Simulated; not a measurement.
**The perfect Nb wire along [111], 4 atoms a period**

What gap, if any, does the Nb wire along [111], 4 atoms a period have, and how many channels would it open?

Main program and level: unnamed code; DFT PBE, plane waves, PAW; relaxation of a wire's period; PAW set soft_1, in the first sound run; inputs show where later runs differ.

### 1. Set-up

The cell holds 4 atoms: 4 Nb. Its edges and angles: a = 9.141 Å, b = 10.854 Å, c = 2.867 Å, α = 90.0°, β = 90.0°, γ = 90.0°. Vacuum lies along a and b. The structure's axis is c.

### 2. Relaxing the period

Band widths follow the bond lengths, so the wire is relaxed first. The atoms and the third cell vector are free; the box across stays fixed as vacuum. A Fermi-Dirac smearing is set since the result may be a metal. The pressure printed is a third of the stress's trace over the whole box, vacuum included; only the stress along the axis is relaxed.

File input.yaml:

```yaml
crystal:
  lattice:
    - [9.141, 0.0, 0.0]
    - [0.0, 10.854, 0.0]
    - [0.0, 0.0, 2.8665440865]
  atoms:
    - { symbol: Nb, position: [0.371950552, 0.437746623, 0.0] }
    - { symbol: Nb, position: [0.371950552, 0.686742724, 0.333333333] }
    - { symbol: Nb, position: [0.627997314, 0.313248572, 0.333333333] }
    - { symbol: Nb, position: [0.627997314, 0.562244673, 0.666666667] }
kpoints:
  mp_grid: { grid: [1, 1, 28] }
scf:
  occupations: { method: fermi_dirac, width: 0.05 }
hamiltonian:
  xc: pbe
  pseudopotentials: { kind: paw, paw: { folder: soft_1 } }
relax:
  cell: { fix: [a, b, alpha, beta, gamma] }
  max_steps: 45
  f_tol: 0.03
```

Launch:

```bash
dft run input.yaml --threads 4 --pin off --max-ram 16384MiB --backend cpu --events-out ev --progress --plain --runs-dir out
```

Numbers of over 12 decimals in the logs are rounded to 6 here.

The program printed:

```text
Engine: dft, aarch64-unknown-linux-gnu
Pseudopotentials: kind: paw
Pseudopotential: Nb, paw, valence charge 13, recommended cutoff 420 eV (normal), soft_1/Nb.paw
Functional definition: PBE
  parameter kappa = 0.804
  parameter beta = 0.066725
  exchange = pbe_x(kappa = kappa, mu = beta*pi^2/3)
  correlation = pbe_c(beta = beta)
Crystal: 4 atoms, lattice volume = 284.408 Å³
Basis set: ecut = 420 eV, 5555 PW (Γ), exchange–correlation on 128×150×40 points (8 copies of the dense FFT grid, shifted against one another)
Bands: 32, of which v1, the nominal top of the filled ones, is band 26 counted from 1 (25 counted from 0)
Symmetry: 2 space group operations
Space group: P-1 (ITA 2), of the structure as read, at distance tolerance 6.6e-5 Å
k-points: 15 of 28
Non-local potential: Nb, projectors of the file, l = 0: 3, l = 1: 2, l = 2: 2, l = 3: 1
PAW form: soft (Blöchl's): semilocal exchange-correlation on the pseudo side does not see the compensation charge
PAW one-centre angular grid: Nb, 590 points (default); XC on 64 Gauss nodes
Initial density: superposition of atomic densities (neutral atoms: chi_scale 0, normalization atom)
Initial wavefunctions: pseudopotential atomic-orbital guess
Functional: x = pbe(κ = 0.804, μ = 0.219515), c = pbe(β = 0.066725)
SCF iter   1: F=—  HF=-18205.000956 eV  |F-HF|=—  |Δ(HF+E_count)|=         —  Δρ=4.62e-2  dr2=2.32e1  ethr=3.10e-3  ⟨swp⟩=7.3  Hψ=2131  notcnv=0
preconditioner: auto → LDOS  [metal: Δε(μ)=0.036 eV  Ē_g=2.992 eV  σ=0.050 eV  W_gap=0.18  n_scr=30 (ndim 8)  ℏωp=9.8 eV  f_vac=0.490  D(μ)=6.74/eV (n_scr^D=32)  β→1.0]
SCF iter   2: F=—  HF=-18202.596446 eV  |F-HF|=—  |Δ(HF+E_count)|=    2.40e0  Δρ=3.97e-2  dr2=2.20e1  ethr=3.10e-3  ⟨swp⟩=4.0  Hψ=1367  notcnv=0
SCF iter   3: F=—  HF=-18200.547610 eV  |F-HF|=—  |Δ(HF+E_count)|=    2.05e0  Δρ=1.03e-2  dr2=1.70e0  ethr=3.10e-3  ⟨swp⟩=3.2  Hψ=1264  notcnv=0
SCF iter   4: F=—  HF=-18200.385967 eV  |F-HF|=—  |Δ(HF+E_count)|=   1.62e-1  Δρ=3.38e-3  dr2=1.74e-1  ethr=3.10e-3  ⟨swp⟩=2.1  Hψ=631  notcnv=0
SCF iter   5: F=—  HF=-18200.373451 eV  |F-HF|=—  |Δ(HF+E_count)|=   1.25e-2  Δρ=1.10e-3  dr2=6.58e-3  ethr=3.35e-4  ⟨swp⟩=2.3  Hψ=733  notcnv=0
SCF iter   6: F=—  HF=-18200.373830 eV  |F-HF|=—  |Δ(HF+E_count)|=   3.79e-4  Δρ=5.09e-4  dr2=2.13e-3  ethr=1.27e-5  ⟨swp⟩=2.3  Hψ=817  notcnv=0
SCF iter   7: F=—  HF=-18200.373820 eV  |F-HF|=—  |Δ(HF+E_count)|=   9.86e-6  Δρ=1.39e-4  dr2=1.98e-4  ethr=4.10e-6  ⟨swp⟩=2.1  Hψ=604  notcnv=0
SCF iter   8: F=—  HF=-18200.373885 eV  |F-HF|=—  |Δ(HF+E_count)|=   6.47e-5  Δρ=6.20e-5  dr2=2.23e-5  ethr=3.81e-7  ⟨swp⟩=2.0  Hψ=648  notcnv=0
SCF iter   9: F=—  HF=-18200.373808 eV  |F-HF|=—  |Δ(HF+E_count)|=   7.71e-5  Δρ=1.55e-5  dr2=1.96e-6  ethr=4.29e-8  ⟨swp⟩=2.2  Hψ=655  notcnv=0
SCF iter  10: F=—  HF=-18200.373808 eV  |F-HF|=—  |Δ(HF+E_count)|=   6.16e-7  Δρ=5.35e-6  dr2=2.11e-7  ethr=3.78e-9  ⟨swp⟩=2.3  Hψ=767  notcnv=0
SCF iter  11: F=-18200.373808 eV  HF=-18200.373808 eV  |F-HF|=3.98e-8  |Δ(HF+E_count)|=   6.64e-8  Δρ=2.83e-6  dr2=7.70e-8  ethr=1.92e-10  ⟨swp⟩=5.1  Hψ=1765  notcnv=0
SCF 1 converged in 11 iterations: F = -18200.373808 eV  dr2 = 7.70e-8
  greatest PAW one-centre occupation: 0.998 electrons in one spin orbital (limit 2), on the Nb atom at site 3 (counted from 0), in its partial waves of l = 0
relax step   1: F+E_penalty+E_count = -18200.37380820 eV  Δ(F+E_penalty+E_count) = +0.000e0 eV  max|allowed force component| = 1.982e0 eV/Å  Δτ_max = 0.0000 Å  P = -5.679 GPa  Ω = 284.408 Å³  fix = [a, b, alpha, beta, gamma]  reactions: a -3.820, b -5.307 GPa; alpha -0.024, beta -0.107, gamma -1.312 GPa/rad  (11 SCF iters, dr2 threshold 1.00e-7 eV, accepted)
Crystal: 4 atoms, lattice volume = 275.548 Å³
Basis set: ecut = 420 eV, 5403 PW (Γ), exchange–correlation on 128×150×40 points (8 copies of the dense FFT grid, shifted against one another)
Initial density: handed on by an earlier stage of this run
Initial wavefunctions: those handed on with the density
SCF iter   1: F=—  HF=-18201.678930 eV  |F-HF|=—  |Δ(HF+E_count)|=         —  Δρ=1.97e-2  dr2=3.12e0  ethr=3.10e-3  ⟨swp⟩=10.2  Hψ=2545  notcnv=0
preconditioner: auto → LDOS  [metal: Δε(μ)=0.026 eV  Ē_g=2.830 eV  σ=0.050 eV  W_gap=0.13  n_scr=32 (ndim 8)  ℏωp=10.0 eV  f_vac=0.544  D(μ)=8.09/eV (n_scr^D=42)  β→1.0]
SCF iter   2: F=—  HF=-18201.580613 eV  |F-HF|=—  |Δ(HF+E_count)|=   9.83e-2  Δρ=1.11e-2  dr2=1.46e0  ethr=3.10e-3  ⟨swp⟩=3.0  Hψ=895  notcnv=0
SCF iter   3: F=—  HF=-18201.422910 eV  |F-HF|=—  |Δ(HF+E_count)|=   1.58e-1  Δρ=3.59e-3  dr2=1.58e-1  ethr=2.80e-3  ⟨swp⟩=2.0  Hψ=746  notcnv=0
SCF iter   4: F=—  HF=-18201.407596 eV  |F-HF|=—  |Δ(HF+E_count)|=   1.53e-2  Δρ=1.18e-3  dr2=1.20e-2  ethr=3.05e-4  ⟨swp⟩=2.0  Hψ=787  notcnv=0  defer=2
SCF iter   5: F=—  HF=-18201.407690 eV  |F-HF|=—  |Δ(HF+E_count)|=   9.43e-5  Δρ=2.95e-4  dr2=4.34e-4  ethr=2.32e-5  ⟨swp⟩=2.1  Hψ=610  notcnv=0  defer=2
SCF iter   6: F=—  HF=-18201.407837 eV  |F-HF|=—  |Δ(HF+E_count)|=   1.47e-4  Δρ=1.12e-4  dr2=5.70e-5  ethr=8.35e-7  ⟨swp⟩=2.4  Hψ=855  notcnv=0  defer=2
SCF iter   7: F=—  HF=-18201.407745 eV  |F-HF|=—  |Δ(HF+E_count)|=   9.16e-5  Δρ=2.79e-5  dr2=3.59e-6  ethr=1.10e-7  ⟨swp⟩=2.1  Hψ=662  notcnv=0  defer=2
SCF iter   8: F=—  HF=-18201.407747 eV  |F-HF|=—  |Δ(HF+E_count)|=   2.20e-6  Δρ=1.04e-5  dr2=4.82e-7  ethr=7.69e-10  ⟨swp⟩=6.0  Hψ=1928  notcnv=0
SCF iter   9: F=-18201.407747 eV  HF=-18201.407747 eV  |F-HF|=1.41e-8  |Δ(HF+E_count)|=   1.20e-8  Δρ=3.09e-6  dr2=7.10e-8  ethr=7.69e-10  ⟨swp⟩=5.0  Hψ=1771  notcnv=0
SCF 2 converged in 9 iterations: F = -18201.407747 eV  dr2 = 7.10e-8
relax step   2: F+E_penalty+E_count = -18201.40774733 eV  Δ(F+E_penalty+E_count) = -1.034e0 eV  max|allowed force component| = 9.140e-1 eV/Å  Δτ_max = 0.1997 Å  P = -0.300 GPa  Ω = 275.548 Å³  energy of the carried Pulay correction = +2.789e-4 eV  fix = [a, b, alpha, beta, gamma]  reactions: a +1.005, b +0.209 GPa; alpha -0.000, beta -0.046, gamma -0.738 GPa/rad  (9 SCF iters, dr2 threshold 4.00e-7 eV, accepted)
Crystal: 4 atoms, lattice volume = 267.586 Å³
Basis set: ecut = 420 eV, 5279 PW (Γ), exchange–correlation on 128×150×40 points (8 copies of the dense FFT grid, shifted against one another)
iter 1 solved again at ethr=7.05e-4 eV; its pass at ethr=3.10e-3 eV (dr2=3.66e-1 eV) is discarded
SCF iter   1: F=—  HF=-18201.573215 eV  |F-HF|=—  |Δ(HF+E_count)|=         —  Δρ=1.24e-2  dr2=3.72e-1  ethr=7.05e-4  ⟨swp⟩=1.2  Hψ=3096  notcnv=0
preconditioner: auto → LDOS  [metal: Δε(μ)=0.005 eV  Ē_g=2.705 eV  σ=0.050 eV  W_gap=0.03  n_scr=32 (ndim 8)  ℏωp=10.2 eV  f_vac=0.536  D(μ)=7.88/eV (n_scr^D=40)  β→1.0]
[...]
relax step   8: F+E_penalty+E_count = -18201.66514370 eV  Δ(F+E_penalty+E_count) = +3.236e-3 eV  max|allowed force component| = 2.504e-1 eV/Å  Δτ_max = 0.1961 Å  P = -0.875 GPa  Ω = 264.106 Å³  energy of the carried Pulay correction = +6.525e-4 eV  fix = [a, b, alpha, beta, gamma]  (8 SCF iters, dr2 threshold 4.00e-7 eV, rejected (line search))
relax step   9: F+E_penalty+E_count = -18201.67339603 eV  Δ(F+E_penalty+E_count) = -5.016e-3 eV  max|allowed force component| = 1.577e-1 eV/Å  Δτ_max = 0.0980 Å  P = +0.031 GPa  Ω = 260.693 Å³  energy of the carried Pulay correction = +7.670e-4 eV  fix = [a, b, alpha, beta, gamma]  reactions: a -0.129, b +0.276 GPa; alpha +0.044, beta +0.369, gamma +0.048 GPa/rad  (12 SCF iters, accepted)
relax step  10: F+E_penalty+E_count = -18201.68288905 eV  Δ(F+E_penalty+E_count) = -9.493e-3 eV  max|allowed force component| = 8.602e-2 eV/Å  Δτ_max = 0.1000 Å  P = -0.072 GPa  Ω = 260.333 Å³  energy of the carried Pulay correction = +7.792e-4 eV  fix = [a, b, alpha, beta, gamma]  reactions: a -0.208, b +0.007 GPa; alpha +0.012, beta +0.273, gamma +0.011 GPa/rad  (8 SCF iters, dr2 threshold 4.00e-7 eV, accepted)
relax step  11: F+E_penalty+E_count = -18201.68720711 eV  Δ(F+E_penalty+E_count) = -4.318e-3 eV  max|allowed force component| = 1.302e-1 eV/Å  Δτ_max = 0.1463 Å  P = -0.357 GPa  Ω = 260.129 Å³  energy of the carried Pulay correction = +7.861e-4 eV  fix = [a, b, alpha, beta, gamma]  reactions: a -0.400, b -0.526 GPa; alpha -0.005, beta +0.113, gamma -0.046 GPa/rad  (8 SCF iters, dr2 threshold 4.00e-7 eV, accepted)
relax step  12: F+E_penalty+E_count = -18201.69061220 eV  Δ(F+E_penalty+E_count) = -3.405e-3 eV  max|allowed force component| = 2.409e-2 eV/Å  Δτ_max = 0.0917 Å  P = -0.101 GPa  Ω = 260.321 Å³  energy of the carried Pulay correction = +7.796e-4 eV  fix = [a, b, alpha, beta, gamma]  reactions: a -0.228, b -0.105 GPa; alpha -0.003, beta +0.099, gamma -0.001 GPa/rad  (8 SCF iters, dr2 threshold 4.00e-7 eV, accepted)
relax step  13: F+E_penalty+E_count = -18201.69075197 eV  Δ(F+E_penalty+E_count) = -1.398e-4 eV  max|allowed force component| = 7.074e-2 eV/Å  Δτ_max = 0.0775 Å  P = -0.284 GPa  Ω = 260.337 Å³  energy of the carried Pulay correction = +7.790e-4 eV  fix = [a, b, alpha, beta, gamma]  reactions: a -0.385, b -0.323 GPa; alpha -0.003, beta +0.109, gamma +0.007 GPa/rad  (12 SCF iters, accepted)
relax step  14: F+E_penalty+E_count = -18201.69119547 eV  Δ(F+E_penalty+E_count) = -4.435e-4 eV  max|allowed force component| = 2.267e-2 eV/Å  Δτ_max = 0.0024 Å  P = -0.153 GPa  Ω = 259.923 Å³  energy of the carried Pulay correction = +7.931e-4 eV  fix = [a, b, alpha, beta, gamma]  reactions: a -0.306, b -0.207 GPa; alpha -0.001, beta +0.120, gamma +0.004 GPa/rad  (5 SCF iters, dr2 threshold 3.13e-7 eV, accepted)
relax step  15: F+E_penalty+E_count = -18201.69131770 eV  Δ(F+E_penalty+E_count) = -1.222e-4 eV  max|allowed force component| = 1.698e-3 eV/Å  Δτ_max = 0.0040 Å  P = -0.148 GPa  Ω = 260.190 Å³  energy of the carried Pulay correction = +7.840e-4 eV  fix = [a, b, alpha, beta, gamma]  reactions: a -0.265, b -0.176 GPa; alpha -0.000, beta +0.143, gamma -0.000 GPa/rad  (7 SCF iters, dr2 threshold 7.19e-9 eV, accepted)
Basis set: ecut = 420 eV, 5143 PW (Γ), exchange–correlation on 128×150×36 points (8 copies of the dense FFT grid, shifted against one another)
Initial wavefunctions: pseudopotential atomic-orbital guess (no wavefunctions were taken with the density)
iter 1 solved again at ethr=4.91e-7 eV; its pass at ethr=3.10e-3 eV (dr2=2.56e-4 eV) is discarded
SCF iter   1: F=—  HF=-18201.690651 eV  |F-HF|=—  |Δ(HF+E_count)|=         —  Δρ=6.05e-5  dr2=1.21e-6  ethr=4.91e-7  ⟨swp⟩=4.1  Hψ=3568  notcnv=0
preconditioner: auto → LDOS  [metal: Δε(μ)=0.018 eV  Ē_g=2.776 eV  σ=0.050 eV  W_gap=0.09  n_scr=32 (ndim 8)  ℏωp=10.3 eV  f_vac=0.530  D(μ)=5.57/eV (n_scr^D=30)  β→1.0]
SCF iter   2: F=—  HF=-18201.690713 eV  |F-HF|=—  |Δ(HF+E_count)|=   6.20e-5  Δρ=6.94e-6  dr2=1.28e-7  ethr=2.32e-9  ⟨swp⟩=2.6  Hψ=917  notcnv=0
SCF iter   3: F=—  HF=-18201.690713 eV  |F-HF|=—  |Δ(HF+E_count)|=   1.39e-8  Δρ=3.17e-6  dr2=1.07e-7  ethr=2.47e-10  ⟨swp⟩=2.0  Hψ=853  notcnv=0
SCF iter   4: F=—  HF=-18201.690713 eV  |F-HF|=—  |Δ(HF+E_count)|=   1.51e-8  Δρ=1.35e-6  dr2=4.82e-9  ethr=2.05e-10  ⟨swp⟩=2.0  Hψ=630  notcnv=0
SCF iter   5: F=—  HF=-18201.690713 eV  |F-HF|=—  |Δ(HF+E_count)|=   1.91e-9  Δρ=3.74e-7  dr2=8.22e-10  ethr=9.28e-12  ⟨swp⟩=3.0  Hψ=1016  notcnv=0
SCF iter   6: F=-18201.690713 eV  HF=-18201.690713 eV  |F-HF|=2.18e-11  |Δ(HF+E_count)|=  1.53e-10  Δρ=8.03e-8  dr2=3.13e-11  ethr=1.00e-12  ⟨swp⟩=4.1  Hψ=2093  notcnv=0
SCF 16 converged in 6 iterations: F = -18201.690713 eV  dr2 = 3.13e-11
relax step  16: F+E_penalty+E_count = -18201.69071290 eV  Δ(F+E_penalty+E_count) = +6.048e-4 eV  max|allowed force component| = 1.861e-3 eV/Å  Δτ_max = 0.0000 Å  P = -0.148 GPa  Ω = 260.190 Å³  fix = [a, b, alpha, beta, gamma]  reactions: a -0.264, b -0.175 GPa; alpha -0.000, beta +0.143, gamma -0.000 GPa/rad  stress off target by 3.98e-3 GPa on what of the cell is left free  SCF on the basis re-selected at this cell (its energy is not comparable with the rows above)  (6 SCF iters)
basis re-selected at this cell: Δ(F+E_penalty+E_count) = +6.048e-4 eV, ΔP = -0.000 GPa vs the last step (what re-selecting the basis moved, of the pressure what is left beyond the Pulay correction that the steps carried, after the strain that the cell walked since its last selection, with what the two solves' SCF thresholds leave and, on support functions, any second-order correction that the steps lacked; it is no measure of the basis error at this ecutwfc). The dense FFT grid was sized anew with the basis: this SCF ran on 64×75×18 points, the steps before it on 64×75×20, so part of this shift can come from that change (see relax.cell in the input reference). [rest of the remark cut]
SCF converged after 6 iterations
Free energy (F): -18201.690713 eV
Harris-Foulkes:  -18201.690713 eV  (|F-HF|=2.18e-11)
Internal energy: -18201.643090 eV  (E = F + TS)
E sigma→0 (E₀):  -18201.666902 eV
Entropy (-TS):   -0.047623 eV (-11.906 meV/atom)
Fermi energy:    2.460728 eV
--- Per-component energies (eV) ---
  E_band       = -1082.450447
  E_kinetic    = 1492.404675
  E_local      = -14121.986847  (includes V_loc(G=0)·N_el)
  E_nonlocal   = 390.792577
  E_hartree    = 6213.142452
  E_xc         = -656.877770
  E_vxc        = -794.391937  (∫ρ·V_xc dr)
  E_paw        = -12331.970754  (= ΣΔE_a)
  E_vpaw       = -475.554211  (= ΣTr[D̂ρ^β])
  E_aug_tail   = 0.000177  (compensation charges beyond the density's cutoff)
  E_ewald      = 812.852399
  E_smearing   = -0.047623  (= −TS)
  E_closure    = -0.000000  (closes the sum)
  Σ components = -18201.690713   (vs F -18201.690713, Δ=0.00e0)
--- Forces (eV/Å), atoms counted from 1 ---
  atom   1  Nb    -0.00186118     0.00006382     0.00155461
  atom   2  Nb     0.00008644     0.00084838     0.00018548
  atom   3  Nb    -0.00008644    -0.00084838    -0.00018548
  atom   4  Nb     0.00186118    -0.00006382    -0.00155461
  max |Σ_I F_I| component: 5.42e-20 eV/Å
--- Stress (GPa, compression-positive) ---
       -0.264361       0.000070      -0.142918
        0.000070      -0.174907       0.000457
       -0.142918       0.000457      -0.003982
  P = ⅓ Tr σ = -0.1477 GPa (-1.477 kbar)
--- Relaxed structure (15 steps of the walk, 14 accepted, 1 SCFs on fresh bases) ---
  F+E_penalty+E_count = -18201.69071290 eV   max|allowed force component| = 1.861e-3 eV/Å   (the final SCF, on the basis selected at the relaxed cell)
  cell:  # Å, volume = 260.1897 Å³
    - [9.141, 0, 0]
    - [0, 10.854, 0]
    - [0, 0, 2.622446]
  atoms:
    - { symbol: Nb, position: [0.354089, 0.499898, -0.016134] }
    - { symbol: Nb, position: [0.499778, 0.696662, 0.333283] }
    - { symbol: Nb, position: [0.500170, 0.303338, 0.333384] }
    - { symbol: Nb, position: [0.645859, 0.500102, 0.682800] }
```

Run time: 29 s. Hardware: 4 threads of Arm Neoverse V2, shared host; peak memory 0.62 GiB.

(Part 1 of 2 ends here.)

[Logs are printed without paths, hosts, clocks, repeated set-up lines and the standing remarks that a program may print on its own settings, such as how far it seeks lower states.]

[Hosts, paths, dates, database ids (printed as entryN), source tags and the programs' standing remarks are cut or masked in the printed files.]
